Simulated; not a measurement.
Computed results, one entry a study.

```xyz
6
Lattice="3.559 0.000 0.000 -1.779 3.082 0.000 0.000 0.000 47.916" Properties=species:S:1:pos:R:3 subject="The 1T-HfS2 bilayer (AA) under a gate" method="plane-wave DFT, PBEsol-D3(BJ), built-in PAW (and 1 further level or step)" program="unnamed code" settings_of_one_run="cutoff 420 eV, 48×48×1 k-mesh, Fermi-Dirac occupations, smearing width 0.02585 eV, 2 layers, stack 1T-HfS2 bilayer (AA), gates one, above, added electrons 0, PAW set soft 2, distance from the layer to a gate 4 Å" cost="12 runs, 46 min in all on 4 threads of Arm Neoverse V2, shared host (the runs of this entry)" notes="The program’s warnings: xc potential rough in thin density. Spin-orbit coupling is left out, which matters for the bands of elements this heavy." gap_with_uncharged_gates="0.888 eV" gate_voltage_at_10x1e13_holes_per_cm2="-6.45 V" gate_voltage_at_10x1e13_electrons_per_cm2="+6.15 V" total_capacitance_near_6p5x1e13_holes_per_cm2="2.69 µF/cm²"
S     1.779    1.027   19.700
Hf    0.000    0.000   21.159
S     0.000    2.055   22.617
S     1.779    1.027   25.299
Hf    0.000    0.000   26.757
S     0.000    2.055   28.216
```

[Logs are printed without paths, hosts, clocks, repeated set-up lines and the standing remarks that a program may print on its own settings, such as how far it seeks lower states.]

[Hosts, paths, dates, database ids (printed as entryN), source tags and the programs' standing remarks are cut or masked in the printed files.]

[Maps of the electrostatic potential energy from the program leave out the sawtooth potential of an applied field or a dipole correction, so their vacuum need not be flat; planar profiles and work functions include it.]
